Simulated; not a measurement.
# InTe monolayer: modes against uniaxial strain along a, the zigzag direction, with the width clamped

Aim: how do the optical modes of InTe monolayer shift and split under this strain?

Calculated with an electronic-structure code; DFT PBE, scalar-relativistic, plane waves, PAW; PAW set soft_1.

Most raw output is cut from this account.

### Step 1. Set-up

The cell holds 4 atoms: 2 In and 2 Te. Cell: a = 4.450 Å, b = 4.450 Å, c = 34.500 Å, α = 90.0°, β = 90.0°, γ = 120.0°. Vacuum lies along c. The height across the vacuum is the one that the program set for its solve, not the one typed.

### Step 2. Bringing the structure to rest

The cell and atoms are relaxed, since residual forces and stress would shift the frequencies. The program lengthens the typed cell of 22.0 Å along the normal to 34.5 Å, as its cut-off of the electrostatics needs, and moves no atom.

File input.yaml:

```yaml
crystal:
  lattice:
    - [4.45, 0.0, 0.0]
    - [-2.225, 3.85381, 0.0]
    - [0.0, 0.0, 22.0]
  atoms:
    - { symbol: In, position: [0.333333, 0.666667, 0.563636] }
    - { symbol: In, position: [0.333333, 0.666667, 0.436364] }
    - { symbol: Te, position: [0.666667, 0.333333, 0.621591] }
    - { symbol: Te, position: [0.666667, 0.333333, 0.378409] }
  periodic: [true, true, false]
kpoints:
  mp_grid: { grid: [9, 9, 1] }
hamiltonian:
  xc: pbe
  pseudopotentials: { kind: paw, paw: { folder: soft_1 } }
scf:
  occupations: { method: gaussian, width: 0.02 }
output:
  forces: true
  stress: true
  eigenvalues: true
relax:
  adjacent_minimum: "off"
  f_tol: 0.005
  max_steps: 80
  cell: { stress_2d_tol: 0.02 }
```

The run is started by

```bash
> dft run input.yaml --threads 4 --pin off --max-ram 16384MiB --backend cpu --events-out ev --progress --plain --runs-dir out
```

Wall time 34 s (4 threads of Intel Xeon Platinum 8488C (Sapphire Rapids), shared host); peak memory 1.1 GiB.

Step by step:

| step | energy less that of the first step (eV) | largest force component (eV/Å) | volume (Å³) |
| --- | --- | --- | --- |
| 1 | 0.0000 | 0.3475 | 591.66 |
| 2 | -0.0041 | 0.4006 | 581.38 |
| 3 | -0.0372 | 0.0124 | 581.50 |
| 4 | -0.0390 | 0.0026 | 577.90 |
| 5 | -0.0397 | 0.0031 | 574.56 |
| 6 | -0.0398 | 0.0004 | 574.04 |
| 7* | -0.0392 | 0.0004 | 574.04 |

Relaxation steps marked * repeat the geometry before them on a plane-wave basis chosen anew for their cell, so energy and pressure can jump there.

The run keeps the 12 symmetry operations that it works with, so distortions that break them were not tested.

| cell as run | before | after | change |
| --- | --- | --- | --- |
| a (Å) | 4.450 | 4.383 | -1.5 % |
| b (Å) | 4.450 | 4.383 | -1.5 % |

The atoms that moved most (Å, along periodic axes as changes of fractional coordinates times the final cell, across vacuum about the mean position):

| atom | dx | dy | dz | length |
| --- | --- | --- | --- | --- |
| Te4 | 0.000 | 0.000 | -0.119 | 0.119 |
| Te3 | 0.000 | 0.000 | 0.119 | 0.119 |
| In1 | 0.000 | 0.000 | 0.011 | 0.011 |
| In2 | 0.000 | 0.000 | -0.011 | 0.011 |

Final coordinates:

```cif
data_structure
_symmetry_space_group_name_H-M 'P 1'
_symmetry_Int_Tables_number 1
_cell_length_a 4.3832
_cell_length_b 4.3832
_cell_length_c 34.5000
_cell_angle_alpha 90.000
_cell_angle_beta 90.000
_cell_angle_gamma 120.000
_cell_volume 574.04
loop_
_atom_site_label
_atom_site_type_symbol
_atom_site_fract_x
_atom_site_fract_y
_atom_site_fract_z
_atom_site_occupancy
In1 In 0.33333 0.66667 0.35975 1
In2 In 0.33333 0.66667 0.27793 1
Te3 Te 0.66667 0.33333 0.39984 1
Te4 Te 0.66667 0.33333 0.23784 1
```

This step gave:

```
gap on the k-mesh : 1.345 eV
area per atom     : 4.16 Å²
```

The relaxation ends with a largest force component of 4.2e-4 eV/Å.

### Step 3. Tight relaxation

Phonons need small forces and stress, so the relaxation is finished with tight tolerances on 9×9×1 k points.

File input.yaml:

```yaml
crystal:
  lattice:
    - [4.383239342, 0.0, 0.0]
    - [-2.191619671, 3.7959966211, 0.0]
    - [0.0, 0.0, 34.500008]
  atoms:
    - { symbol: In, position: [0.3333333333, 0.6666666667, 0.3597463022] }
    - { symbol: In, position: [0.3333333333, 0.6666666667, 0.2779347093] }
    - { symbol: Te, position: [0.6666666667, 0.3333333333, 0.3998381146] }
    - { symbol: Te, position: [0.6666666667, 0.3333333333, 0.2378428969] }
  periodic: [true, true, false]
kpoints:
  mp_grid: { grid: [9, 9, 1] }
hamiltonian:
  xc: pbe
  pseudopotentials: { kind: paw, paw: { folder: soft_1 } }
scf:
  occupations: { method: fixed }
output:
  forces: true
  stress: true
  eigenvalues: true
  write_density: true
  write_potential: true
  elf: true
  volumetric_format: npy
relax:
  adjacent_minimum: "off"
  f_tol: 0.001
  max_steps: 60
  cell: { stress_2d_tol: 0.002 }
```

The job ended after 13 s (4 threads; peak memory 1.1 GiB).

Little changed from the start: no atom moved by 0.005 Å and no cell edge by 0.1 %.

Electrostatic potential energy in the ac plane at fractional y = 0.333, with atoms of Te within 0.2 Å of it. With pseudopotentials it is smooth inside the atoms' cores, unlike the true potential.

Ten even steps from '0' (-21 eV) to '9' (0 eV), each cell a mean:
```
99999999999999
99999999999999
99999999999999
99999999999999
99999999999999
99999999999999
99999999999999
99999999999999
99999999999999
99999999999999
99999999999999
99999999999999
99999999999999
99999986544578
88888620253015
87777888877888
88888899999999
77777764343467
89998730353026
99999999999999
99999999999999
99999999999999
99999999999999
99999999999999
```
Columns run along a (4.4 Å; values clipped at the 3rd and 97th percentile), rows up along c (34.5 Å). Atoms in or near the plane, at fractional coordinates: Te at (0.67, 0.40), Te at (0.67, 0.24).

Valence density in the ac plane at fractional y = 0.333, with atoms of Te within 0.2 Å of it. It is the smooth field of the valence electrons, not physical close to the nuclei.

Values in units of 1e0 e/Å³, 24 rows by 14 columns, each cell a mean:
```
0.0 0.0 0.0 0.0 0.0 0.0 0.0 0.0 0.0 0.0 0.0 0.0 0.0 0.0
0.0 0.0 0.0 0.0 0.0 0.0 0.0 0.0 0.0 0.0 0.0 0.0 0.0 0.0
0.0 0.0 0.0 0.0 0.0 0.0 0.0 0.0 0.0 0.0 0.0 0.0 0.0 0.0
0.0 0.0 0.0 0.0 0.0 0.0 0.0 0.0 0.0 0.0 0.0 0.0 0.0 0.0
0.0 0.0 0.0 0.0 0.0 0.0 0.0 0.0 0.0 0.0 0.0 0.0 0.0 0.0
0.0 0.0 0.0 0.0 0.0 0.0 0.0 0.0 0.0 0.0 0.0 0.0 0.0 0.0
0.0 0.0 0.0 0.0 0.0 0.0 0.0 0.0 0.0 0.0 0.0 0.0 0.0 0.0
0.0 0.0 0.0 0.0 0.0 0.0 0.0 0.0 0.0 0.0 0.0 0.0 0.0 0.0
0.0 0.0 0.0 0.0 0.0 0.0 0.0 0.0 0.0 0.0 0.0 0.0 0.0 0.0
0.0 0.0 0.0 0.0 0.0 0.0 0.0 0.0 0.0 0.0 0.0 0.0 0.0 0.0
0.0 0.0 0.0 0.0 0.0 0.0 0.0 0.0 0.0 0.0 0.0 0.0 0.0 0.0
0.0 0.0 0.0 0.0 0.0 0.0 0.0 0.0 0.0 0.0 0.0 0.0 0.0 0.0
0.0 0.0 0.0 0.0 0.0 0.0 0.0 0.0 0.0 0.0 0.0 0.0 0.0 0.0
0.0 0.0 0.0 0.0 0.0 0.1 0.2 0.3 0.6 0.9 0.7 0.4 0.2 0.1
0.2 0.1 0.1 0.1 0.1 0.3 0.5 1.8 5.6 9.5 7.1 2.6 0.7 0.3
0.1 0.1 0.1 0.1 0.1 0.1 0.1 0.1 0.1 0.2 0.2 0.1 0.1 0.1
0.1 0.1 0.1 0.1 0.1 0.0 0.0 0.0 0.0 0.0 0.0 0.0 0.0 0.0
0.1 0.1 0.1 0.1 0.1 0.2 0.3 0.5 1.2 1.9 1.5 0.7 0.3 0.2
0.1 0.1 0.0 0.1 0.1 0.2 0.4 1.7 5.0 8.5 6.4 2.4 0.6 0.3
0.0 0.0 0.0 0.0 0.0 0.0 0.0 0.1 0.1 0.1 0.1 0.1 0.0 0.0
0.0 0.0 0.0 0.0 0.0 0.0 0.0 0.0 0.0 0.0 0.0 0.0 0.0 0.0
0.0 0.0 0.0 0.0 0.0 0.0 0.0 0.0 0.0 0.0 0.0 0.0 0.0 0.0
0.0 0.0 0.0 0.0 0.0 0.0 0.0 0.0 0.0 0.0 0.0 0.0 0.0 0.0
0.0 0.0 0.0 0.0 0.0 0.0 0.0 0.0 0.0 0.0 0.0 0.0 0.0 0.0
```
Columns run along a (4.4 Å), rows up along c (34.5 Å). Atoms in or near the plane, at fractional coordinates: Te at (0.67, 0.40), Te at (0.67, 0.24).

ELF in the ac plane at fractional y = 0.333, with atoms of Te within 0.2 Å of it. It is the smooth field of the valence electrons, not physical close to the nuclei.

Values, 24 rows by 14 columns, each cell a mean:
```
0.00 0.00 0.00 0.00 0.00 0.00 0.00 0.00 0.00 0.00 0.00 0.00 0.00 0.00
0.00 0.00 0.00 0.00 0.00 0.00 0.00 0.00 0.00 0.00 0.00 0.00 0.00 0.00
0.00 0.00 0.00 0.00 0.00 0.00 0.00 0.00 0.00 0.00 0.00 0.00 0.00 0.00
0.00 0.00 0.00 0.00 0.00 0.00 0.00 0.00 0.00 0.00 0.00 0.00 0.00 0.00
0.00 0.00 0.00 0.00 0.00 0.00 0.00 0.00 0.00 0.00 0.00 0.00 0.00 0.00
0.00 0.00 0.00 0.00 0.00 0.00 0.00 0.00 0.00 0.00 0.00 0.00 0.00 0.00
0.00 0.00 0.00 0.00 0.00 0.00 0.00 0.00 0.00 0.00 0.00 0.00 0.00 0.00
0.00 0.00 0.00 0.00 0.00 0.00 0.00 0.00 0.00 0.00 0.00 0.00 0.00 0.00
0.00 0.00 0.00 0.00 0.00 0.00 0.00 0.00 0.00 0.00 0.00 0.00 0.00 0.00
0.00 0.00 0.00 0.00 0.00 0.00 0.00 0.00 0.00 0.00 0.00 0.00 0.00 0.00
0.00 0.00 0.00 0.00 0.00 0.00 0.00 0.00 0.00 0.00 0.00 0.00 0.00 0.00
0.00 0.00 0.00 0.00 0.00 0.00 0.00 0.01 0.01 0.01 0.01 0.01 0.00 0.00
0.03 0.01 0.00 0.00 0.02 0.09 0.18 0.27 0.32 0.35 0.33 0.29 0.21 0.12
0.34 0.10 0.02 0.06 0.26 0.55 0.68 0.71 0.68 0.65 0.67 0.70 0.70 0.62
0.50 0.26 0.15 0.21 0.43 0.62 0.58 0.38 0.20 0.13 0.16 0.32 0.53 0.63
0.26 0.25 0.26 0.26 0.25 0.28 0.33 0.37 0.37 0.37 0.37 0.37 0.35 0.30
0.25 0.32 0.36 0.34 0.27 0.18 0.11 0.09 0.09 0.09 0.09 0.08 0.10 0.15
0.35 0.25 0.21 0.23 0.32 0.47 0.53 0.50 0.43 0.39 0.41 0.48 0.53 0.51
0.50 0.21 0.08 0.15 0.41 0.64 0.62 0.45 0.29 0.23 0.26 0.40 0.58 0.66
0.17 0.04 0.01 0.02 0.12 0.34 0.51 0.63 0.68 0.70 0.69 0.65 0.56 0.41
0.01 0.00 0.00 0.00 0.00 0.02 0.04 0.07 0.10 0.11 0.10 0.08 0.05 0.02
0.00 0.00 0.00 0.00 0.00 0.00 0.00 0.00 0.00 0.00 0.00 0.00 0.00 0.00
0.00 0.00 0.00 0.00 0.00 0.00 0.00 0.00 0.00 0.00 0.00 0.00 0.00 0.00
0.00 0.00 0.00 0.00 0.00 0.00 0.00 0.00 0.00 0.00 0.00 0.00 0.00 0.00
```
Columns run along a (4.4 Å), rows up along c (34.5 Å). Atoms in or near the plane, at fractional coordinates: Te at (0.67, 0.40), Te at (0.67, 0.24).

The largest force component left is 0.42 meV/Å, within the tolerances set.

### Step 4. Zone-centre response at rest

Phonons follow from the second derivative of the energy, found here by linear response.

The modes at rest are the reference of the series.

input.yaml: that of step 3 with these lines changed.

```diff
@@ -19,13 +19,4 @@
 output:
-  forces: true
-  stress: true
   eigenvalues: true
-  write_density: true
-  write_potential: true
-  elf: true
-  volumetric_format: npy
-relax:
-  adjacent_minimum: "off"
-  f_tol: 0.001
-  max_steps: 60
-  cell: { stress_2d_tol: 0.002 }
+phonons:
+  method: dfpt
```

The job ended after 94 s (4 threads; peak memory 2.3 GiB; 5.8 min of CPU time).

Numbers from this step:

* sum-rule residual before enforcement: 1.59e-5 eV/Å²
* point group: -6m2
* highest optical mode at the zone centre (no LO-TO term): 194.0 cm⁻¹
* lowest optical zone-centre mode: 31.24 cm⁻¹

Without the LO-TO term. Patterns of degenerate modes are one choice out of their space. Modes at Γ, with each element's share of the kinetic energy:

| mode | frequency (cm⁻¹) | symmetry | In % | Te % |
| --- | --- | --- | --- | --- |
| 1 | 0.0 | acoustic | 47 | 53 |
| 2 | 0.0 | acoustic | 47 | 53 |
| 3 | 0.0 | acoustic | 47 | 53 |
| 4 | 31.2 | E'' | 49 | 51 |
| 5 | 31.2 | E'' | 49 | 51 |
| 6 | 79.5 | A1' | 15 | 85 |
| 7 | 130.5 | E'' | 51 | 49 |
| 8 | 130.5 | E'' | 51 | 49 |
| 9 | 134.9 | E' | 53 | 47 |
| 10 | 134.9 | E' | 53 | 47 |
| 11 | 152.7 | A2'' | 53 | 47 |
| 12 | 194.0 | A1' | 85 | 15 |

Displacements in mode 5 (31.2 cm⁻¹), the largest set to 1:
```
In1  1.00  0.57  0.00
In2 -1.00 -0.57  0.00
Te3  0.97  0.55  0.00
Te4 -0.97 -0.55  0.00
```

Displacements in mode 11 (152.7 cm⁻¹), the largest set to 1:
```
In1  0.00  0.00  1.00
In2  0.00  0.00  1.00
Te3  0.00  0.00 -0.90
Te4  0.00  0.00 -0.90
```

Before it was imposed, the acoustic sum rule was missed by 1.6e-5 eV/Å². Small misses are needed for a sound result but don't prove that mesh and cutoff are converged. The lowest optical mode is real, 31.2 cm⁻¹.

### Step 5. Relaxation of a member: uniaxial strain of +5 % along a, the zigzag direction, with the width clamped

The cell takes a uniaxial strain of +5 % along a, the zigzag direction, with the width clamped. The cell is held, and the atoms relax in it.

File input.yaml:

```yaml
crystal:
  lattice:
    - [4.6024013091, 0.0, 0.0]
    - [-2.3012006545, 3.7959966211, 0.0]
    - [0.0, 0.0, 34.500008]
  atoms:
    - { symbol: In, position: [0.3311282963, 0.6622565926, 0.3598444648] }
    - { symbol: In, position: [0.3311282963, 0.6622565926, 0.2778365467] }
    - { symbol: Te, position: [0.6688717037, 0.3377434074, 0.3985551902] }
    - { symbol: Te, position: [0.6688717037, 0.3377434074, 0.2391258213] }
  periodic: [true, true, false]
kpoints:
  mp_grid: { grid: [9, 9, 1] }
hamiltonian:
  xc: pbe
  pseudopotentials: { kind: paw, paw: { folder: soft_1 } }
scf:
  occupations: { method: gaussian, width: 0.02 }
output:
  forces: true
  stress: true
  eigenvalues: true
relax:
  adjacent_minimum: "off"
  f_tol: 0.001
  max_steps: 60
```

Run time: 33 s. Hardware: 4 threads; peak memory 1.1 GiB; 2.2 min of CPU time.

Step by step:

| step | energy less that of the first step (eV) | largest force component (eV/Å) |
| --- | --- | --- |
| 1 | 0.0000 | 0.0592 |
| 2 | -0.0001 | 0.0627 |
| 3 | -0.0009 | 0.0047 |
| 4 | -0.0009 | 0.0001 |

Forces are held to the 4 operations that the run works with; a distortion that breaks them can't arise in this run.

The atoms that moved most (Å):

| atom | dx | dy | dz | length |
| --- | --- | --- | --- | --- |
| Te4 | 0.000 | 0.004 | 0.011 | 0.012 |
| Te3 | 0.000 | 0.004 | -0.011 | 0.012 |

The relaxed structure:

```cif
data_structure
_symmetry_space_group_name_H-M 'P 1'
_symmetry_Int_Tables_number 1
_cell_length_a 4.6024
_cell_length_b 4.4390
_cell_length_c 34.5000
_cell_angle_alpha 90.000
_cell_angle_beta 90.000
_cell_angle_gamma 121.225
_cell_volume 602.74
loop_
_atom_site_label
_atom_site_type_symbol
_atom_site_fract_x
_atom_site_fract_y
_atom_site_fract_z
_atom_site_occupancy
In1 In 0.33061 0.66123 0.35987 1
In2 In 0.33061 0.66123 0.27781 1
Te3 Te 0.66939 0.33877 0.39823 1
Te4 Te 0.66939 0.33877 0.23945 1
```

Numbers from this step:

* gap on the k-mesh: 0.9137 eV
* area per atom: 4.368 Å²

The largest force component left is 0.073 meV/Å.

### Step 6. Modes of this member: uniaxial strain of +5 % along a, the zigzag direction, with the width clamped

The zone-centre modes follow for uniaxial strain of +5 % along a, the zigzag direction, with the width clamped.

File input.yaml:

```yaml
crystal:
  lattice:
    - [4.6024013091, 0.0, 0.0]
    - [-2.3012006545, 3.7959966211, 0.0]
    - [0.0, 0.0, 34.500008]
  atoms:
    - { symbol: In, position: [0.3306130431, 0.6612260862, 0.3598710063] }
    - { symbol: In, position: [0.3306130431, 0.6612260862, 0.2778100052] }
    - { symbol: Te, position: [0.6693869569, 0.3387739138, 0.3982261682] }
    - { symbol: Te, position: [0.6693869569, 0.3387739138, 0.2394548433] }
  periodic: [true, true, false]
kpoints:
  mp_grid: { grid: [9, 9, 1] }
hamiltonian:
  xc: pbe
  pseudopotentials: { kind: paw, paw: { folder: soft_1 } }
scf:
  occupations: { method: fixed }
output:
  eigenvalues: true
phonons:
  method: dfpt
```

Elapsed: 2 min, on 4 threads; peak memory 2.3 GiB; 7.4 min of CPU time.

Numbers from this step:

```yaml
sum_rule_residual_before_enforcement: 1.46e-4 eV/Å²
point_group: mm2
highest_optical_mode_at_the_zone_centre_no_lo_to_term: 186.7 cm⁻¹
lowest_optical_zone_centre_mode: 30.38 cm⁻¹
```

Without the LO-TO term. Patterns of degenerate modes are one choice out of their space. The modes at Γ (shares of kinetic energy by element, %):

| mode | frequency (cm⁻¹) | symmetry | In % | Te % |
| --- | --- | --- | --- | --- |
| 1 | 0.0 | acoustic | 47 | 53 |
| 2 | 0.0 | acoustic | 47 | 53 |
| 3 | 0.0 | acoustic | 47 | 53 |
| 4 | 30.4 | B1 | 49 | 51 |
| 5 | 31.6 | A2 | 50 | 50 |
| 6 | 76.5 | A1 | 13 | 87 |
| 7 | 122.6 | A2 | 50 | 50 |
| 8 | 127.0 | B1 | 51 | 49 |
| 9 | 127.9 | B2 | 53 | 47 |
| 10 | 131.5 | A1 | 53 | 47 |
| 11 | 144.2 | B1 | 53 | 47 |
| 12 | 186.7 | A1 | 87 | 13 |

The lowest optical mode is real, 30.4 cm⁻¹, and the highest lies at 186.7 cm⁻¹.

For the highest optical mode at the zone centre (no LO-TO term), step 4 gave 194 cm⁻¹; this run, with strain 5 %, gives 187 cm⁻¹ (-4 %).

### Step 7. Relaxation of a member: uniaxial strain of -3 % along a, the zigzag direction, with the width clamped

The cell takes a uniaxial strain of -3 % along a, the zigzag direction, with the width clamped. The cell is held, and the atoms relax in it.

File input.yaml:

```yaml
crystal:
  lattice:
    - [4.2517421618, 0.0, 0.0]
    - [-2.1258710809, 3.7959966211, 0.0]
    - [0.0, 0.0, 34.500008]
  atoms:
    - { symbol: In, position: [0.3345279566, 0.6690559132, 0.3597000432] }
    - { symbol: In, position: [0.3345279566, 0.6690559132, 0.2779809683] }
    - { symbol: Te, position: [0.6654720434, 0.3309440868, 0.4004661855] }
    - { symbol: Te, position: [0.6654720434, 0.3309440868, 0.237214826] }
  periodic: [true, true, false]
kpoints:
  mp_grid: { grid: [9, 9, 1] }
hamiltonian:
  xc: pbe
  pseudopotentials: { kind: paw, paw: { folder: soft_1 } }
scf:
  occupations: { method: gaussian, width: 0.02 }
output:
  forces: true
  stress: true
  eigenvalues: true
relax:
  adjacent_minimum: "off"
  f_tol: 0.001
  max_steps: 60
```

It took 31 s on 4 threads; peak memory 1.1 GiB.

(Continued in part 2 of 2.)

[Logs are printed without paths, hosts, clocks, repeated set-up lines and the standing remarks that a program may print on its own settings, such as how far it seeks lower states.]

[Hosts, paths, dates, database ids (printed as entryN), source tags and the programs' standing remarks are cut or masked in the printed files.]
